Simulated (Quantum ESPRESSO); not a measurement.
# In2S2, 1 layer, stepped through the field along the normal, part 2 of 4

Wanted: a table for In2S2, 1 layer against the field along the normal, and what can be fitted to it.

Quantum ESPRESSO 7.5; plane-wave DFT, PBE, GBRV ultrasoft pseudopotentials.

So far. Step 2 (Variable-cell relaxation of the reference):  The last row is no step: it is a fresh SCF in the final cell with a new plane-wave basis, +0 meV from the row before.

**3. SCF with pw.x, 0 V/Å**

The self-consistent run of this member.

Level of this step: plane-wave DFT, PBE, GBRV ultrasoft pseudopotentials (Quantum ESPRESSO 7.5).

File m0.scf.in:

```
&control
  prefix = 'm0.scf'
  outdir = './out'
  pseudo_dir = './pseudo'
  calculation = 'scf'
  tprnfor = .true.
  tefield = .true.
  dipfield = .true.
/
&system
  ibrav = 0
  nat = 4
  ntyp = 2
  ecutwfc = 40
  ecutrho = 200
  occupations = 'smearing'
  smearing = 'fd'
  degauss = 0.002
  edir = 3
  emaxpos = 0.97
  eopreg = 0.04
  eamp = 0.0
  nbnd = 25
/
&electrons
  conv_thr = 1e-09
  mixing_beta = 0.4
  electron_maxstep = 120
  mixing_mode = 'plain'
/
ATOMIC_SPECIES
  S   32.0600  s_pbe_v1.4.uspp.F.UPF
  In  114.8180  in_pbe_v1.4.uspp.F.UPF
CELL_PARAMETERS angstrom
  3.87086166500000 0.00000000000000 0.00000000000000
  -1.93543083300000 3.35226453700000 0.00000000000000
  0.00000000000000 0.00000000000000 22.01255609800000
ATOMIC_POSITIONS crystal
  S   0.333333333300 0.666666666700 0.382207620500
  In  0.000000000000 0.000000000000 0.436465099200
  In  0.000000000000 0.000000000000 0.563534900800
  S   0.333333333300 0.666666666700 0.617792379500
K_POINTS automatic
  6 6 1 0 0 0
```

Command:

```bash
$ OMP_NUM_THREADS=1 mpirun -n 4 pw.x -nk 2 -in m0.scf.in > m0.scf.out
```

What it wrote:

```text
[banner, memory and clock lines left out]
Program PWSCF v.7.5 starts
[citation notice left out]

[...]
bravais-lattice index     =            0
     lattice parameter (alat)  =       7.3149  a.u.
     unit-cell volume          =    1927.5827 (a.u.)^3
     number of atoms/cell      =            4
     number of atomic types    =            2
     number of electrons       =        38.00
     number of Kohn-Sham states=           25
     kinetic-energy cutoff     =      40.0000  Ry
     charge density cutoff     =     200.0000  Ry
     scf convergence threshold =      1.0E-09
     mixing beta               =       0.4000
     number of iterations used =            8  plain     mixing
     Exchange-correlation=  SLA  PW   PBX  PBC
                           (   1   4   3   4   0   0   0)

[...]
PseudoPot. # 1 for S  read from file:
     ./pseudo/s_pbe_v1.4.uspp.F.UPF
     Pseudo is Ultrasoft + core correction, Zval =  6.0
     Generated by new atomic code, or converted to UPF format
     Using radial grid of  907 points,  6 beta functions with:
                l(1) =   0
                l(2) =   0
                l(3) =   1
                l(4) =   1
                l(5) =   2
                l(6) =   2
     Q(r) pseudized with  8 coefficients,  rinner =    1.300   1.300   1.300
                                                       1.300   1.300

     PseudoPot. # 2 for In read from file:
     ./pseudo/in_pbe_v1.4.uspp.F.UPF
     Pseudo is Ultrasoft + core correction, Zval = 13.0
     Generated by new atomic code, or converted to UPF format
     Using radial grid of  889 points,  6 beta functions with:
                l(1) =   0
                l(2) =   0
                l(3) =   1
                l(4) =   1
                l(5) =   2
                l(6) =   2
     Q(r) pseudized with  6 coefficients,  rinner =    1.400   1.400   1.400
                                                       1.400   1.400

     atomic species   valence    mass     pseudopotential
     S                 6.00    32.06000     S ( 1.00)
     In               13.00   114.81800     In( 1.00)

     No symmetry found

[...]
number of k points=    20  Fermi-Dirac smearing, width (Ry)=  0.0020
[...]
Dense  grid:    92263 G-vectors     FFT dimensions: (  36,  36, 192)

     Smooth grid:    65933 G-vectors     FFT dimensions: (  30,  30, 180)

     Initial potential from superposition of free atoms

     starting charge      34.9999, renormalised to      38.0000

     negative rho (up, down):  3.822E-04 0.000E+00

     Adding external electric field

     Computed dipole along edir(3) :
        Dipole               -0.0000 Ry au,         -0.0000 Debye
        Dipole field         -0.0000 Ry au,

        Potential amp.        0.0000 Ry
        Total length         39.9338 bohr

     Starting wfcs are   26 randomized atomic wfcs

     per-process dynamical memory:    49.5 Mb

     Self-consistent Calculation

     iteration #  1     ecut=    40.00 Ry     beta= 0.40
     Davidson diagonalization with overlap
     ethr =  1.00E-02,  avg # of iterations =  4.3

     negative rho (up, down):  1.932E-04 0.000E+00

     Adding external electric field

     Computed dipole along edir(3) :
        Dipole                0.0002 Ry au,          0.0005 Debye
        Dipole field          0.0000 Ry au,

        Potential amp.       -0.0001 Ry
        Total length         39.9338 bohr

     total energy              =    -314.49682086 Ry
     estimated scf accuracy    <       3.90761825 Ry

     iteration #  2     ecut=    40.00 Ry     beta= 0.40
[...]
negative rho (up, down):  1.464E-04 0.000E+00

[...]
Dipole               -0.0003 Ry au,         -0.0008 Debye
[...]
total energy              =    -315.29479719 Ry
     estimated scf accuracy    <       0.05391913 Ry

     iteration #  3     ecut=    40.00 Ry     beta= 0.40
[...]
negative rho (up, down):  1.386E-04 0.000E+00

[...]
Dipole                0.0006 Ry au,          0.0016 Debye
[...]
total energy              =    -315.30274240 Ry
     estimated scf accuracy    <       0.02097058 Ry

     iteration #  4     ecut=    40.00 Ry     beta= 0.40
[...]
c_bands:  1 eigenvalues not converged
[...]
negative rho (up, down):  2.608E-04 0.000E+00

[...]
Dipole               -0.0024 Ry au,         -0.0060 Debye
[...]
total energy              =    -315.30278542 Ry
     estimated scf accuracy    <       0.00677773 Ry

     iteration #  5     ecut=    40.00 Ry     beta= 0.40
[...]
negative rho (up, down):  1.841E-04 0.000E+00

[...]
Dipole                0.0055 Ry au,          0.0139 Debye
[...]
total energy              =    -315.30344707 Ry
     estimated scf accuracy    <       0.00039785 Ry

     iteration #  6     ecut=    40.00 Ry     beta= 0.40
[...]
negative rho (up, down):  1.593E-04 0.000E+00

[...]
Dipole               -0.0111 Ry au,         -0.0282 Debye
[...]
total energy              =    -315.30347919 Ry
     estimated scf accuracy    <       0.00011007 Ry

[...]
iteration # 10     ecut=    40.00 Ry     beta= 0.40
[...]
negative rho (up, down):  1.448E-04 0.000E+00

[...]
Dipole               -0.0000 Ry au,         -0.0000 Debye
[...]
total energy              =    -315.30351341 Ry
     estimated scf accuracy    <       0.00000024 Ry

     iteration # 11     ecut=    40.00 Ry     beta= 0.40
[...]
negative rho (up, down):  1.446E-04 0.000E+00

[...]
Dipole                0.0000 Ry au,          0.0001 Debye
[...]
total energy              =    -315.30351336 Ry
     estimated scf accuracy    <       0.00000011 Ry

     iteration # 12     ecut=    40.00 Ry     beta= 0.40
[...]
negative rho (up, down):  1.445E-04 0.000E+00

[...]
Dipole               -0.0000 Ry au,         -0.0000 Debye
[...]
total energy              =    -315.30351340 Ry
     estimated scf accuracy    <       0.00000006 Ry

     iteration # 13     ecut=    40.00 Ry     beta= 0.40
[...]
negative rho (up, down):  1.446E-04 0.000E+00

[...]
Dipole                0.0000 Ry au,          0.0000 Debye
[...]
End of self-consistent calculation

          k = 0.0000 0.0000 0.0000 (  8321 PWs)   bands (ev):

   -15.8547 -15.6607 -15.6607 -15.5870 -15.5870 -15.5512 -15.5512 -15.4159
   -15.3696 -15.3696 -14.3478 -14.1528  -7.2097  -4.8297  -2.6432  -2.6432
    -2.5806  -2.5806  -2.0217  -0.0769   1.3603   3.6914   3.6914   3.9932
     4.0799

          k = 0.0000 0.1925 0.0000 (  8257 PWs)   bands (ev):

   -15.8700 -15.7369 -15.7138 -15.6513 -15.5610 -15.5610 -15.5360 -15.4202
   -15.3718 -15.3071 -14.0399 -13.8707  -7.0543  -4.9908  -3.7357  -3.5074
    -2.9302  -2.8368  -1.9365   0.7721   2.0248   2.8356   3.7832   3.8806
     4.3250

[...]
the Fermi energy is    -0.6342 ev

!    total energy              =    -315.30351343 Ry
     estimated scf accuracy    <          3.1E-10 Ry
     smearing contrib. (-TS)   =      -0.00000000 Ry
     internal energy E=F+TS    =    -315.30351343 Ry

     The total energy is F=E-TS. E is the sum of the following terms:
     one-electron contribution =   -1424.26163679 Ry
     hartree contribution      =     726.33056288 Ry
     xc contribution           =     -92.47347121 Ry
     ewald contribution        =     475.10103169 Ry
     electric field correction =       0.00000000 Ry

     convergence has been achieved in  13 iterations

     negative rho (up, down):  1.446E-04 0.000E+00

     Forces acting on atoms (cartesian axes, Ry/au):

     atom    1 type  1   force =    -0.00000014    0.00000008   -0.00270446
     atom    2 type  2   force =     0.00000014    0.00000008   -0.00216300
     atom    3 type  2   force =     0.00000002   -0.00000031    0.00215935
     atom    4 type  1   force =    -0.00000003    0.00000015    0.00270810

     Total force =     0.004898     Total SCF correction =     0.000046

[...]
```

The job ended after 30 s (4 MPI ranks of Arm Neoverse V2, shared host; peak memory 0.48 GiB).

Numbers from this step:

* free energy: -4289.9228 eV
* Fermi energy: -0.6342 eV
* dipole along the normal: 0 e·Å
* valence top, on the run's zero: -1.936 eV
* conduction bottom, on the run's zero: -0.07694 eV
* gap by band count: 1.860 eV

**4. Potential by pp.x, 0 V/Å**

plot_num = 11 writes the bare and Hartree potential, from which vacuum levels or, in a crystal, the mean potential are read.

File m0.pot.in:

```
&inputpp
  prefix = 'm0.scf'
  outdir = './out'
  filplot = 'm0.pot.dat'
  plot_num = 11
/
```

Command:

```bash
$ OMP_NUM_THREADS=1 mpirun -n 4 pp.x -in m0.pot.in > m0.pot.out
```

What it wrote:

```text
[banner, memory and clock lines left out]
Program POST-PROC v.7.5 starts

          URL

     ./out/m0.scf.save/

     IMPORTANT: XC functional enforced from input :
     Exchange-correlation= PBE
                           (   1   4   3   4   0   0   0)
     Any further DFT definition will be discarded
     Please, verify this is what you really want

     negative rho (up, down):  1.446E-04 0.000E+00

     Adding external electric field

     Computed dipole along edir(3) :
        Dipole                0.0000 Ry au,          0.0000 Debye
        Dipole field          0.0000 Ry au,

        Potential amp.       -0.0000 Ry
        Total length         39.9338 bohr

     Calling punch_plot, plot_num =  11

     Adding external electric field

     Computed dipole along edir(3) :
        Dipole                0.0000 Ry au,          0.0000 Debye
        Dipole field          0.0000 Ry au,

        Potential amp.       -0.0000 Ry
        Total length         39.9338 bohr

     Writing data to file  m0.pot.dat
     Message from routine chdens:
     namelist plot not found or invalid, exiting
```

Elapsed: 1.1 s, on 4 MPI ranks; peak memory 0.11 GiB; 3.9 s of CPU time.

This step gave:

* slope of the potential above: 3.14e-5 eV/Å
* upper vacuum line continued to the top atoms, over the valence top: 6.408 eV
* slope of the potential below: -2.65e-5 eV/Å
* lower vacuum line continued to the bottom atoms, over the valence top: 6.408 eV
* vacuum level at the upper face over the valence top of the mesh: 6.408 eV
* vacuum level at the lower face over the valence top of the mesh: 6.408 eV

Electrostatic potential energy of an electron, with the sawtooth; zero at the highest filled level of the SCF mesh. Table of potential energy, planar mean by z:

```csv
z (Å),"potential energy, planar mean (eV)"
0.0,6.41
0.5,6.41
1.0,6.41
1.5,6.41
2.0,6.41
2.5,6.41
3.0,6.41
3.5,6.41
4.0,6.41
4.5,6.41
5.0,6.41
5.5,6.40
6.0,6.39
6.5,6.31
7.0,5.95
7.5,4.23
8.0,-2.59
8.5,-8.43
9.0,-7.91
9.5,-10.0
10.0,-6.94
10.5,0.345
11.0,3.04
11.5,0.500
12.0,-6.76
12.5,-10.1
13.0,-7.92
13.5,-8.44
14.0,-2.84
14.5,4.15
15.0,5.93
15.5,6.30
16.0,6.39
16.5,6.40
17.0,6.41
17.5,6.41
18.0,6.41
18.5,6.41
19.0,6.41
19.5,6.41
20.0,6.41
20.5,6.41
21.0,6.41
21.5,6.41
```

[end of part 2 of 4]

[Logs are printed without paths, hosts, clocks, repeated set-up lines and the standing remarks that a program may print on its own settings, such as how far it seeks lower states.]

[Hosts, paths, dates, database ids (printed as entryN), source tags and the programs' standing remarks are cut or masked in the printed files.]

[Maps of the electrostatic potential energy from the unnamed code leave out the sawtooth potential of an applied field or a dipole correction, so their vacuum need not be flat; planar profiles and work functions include it.]
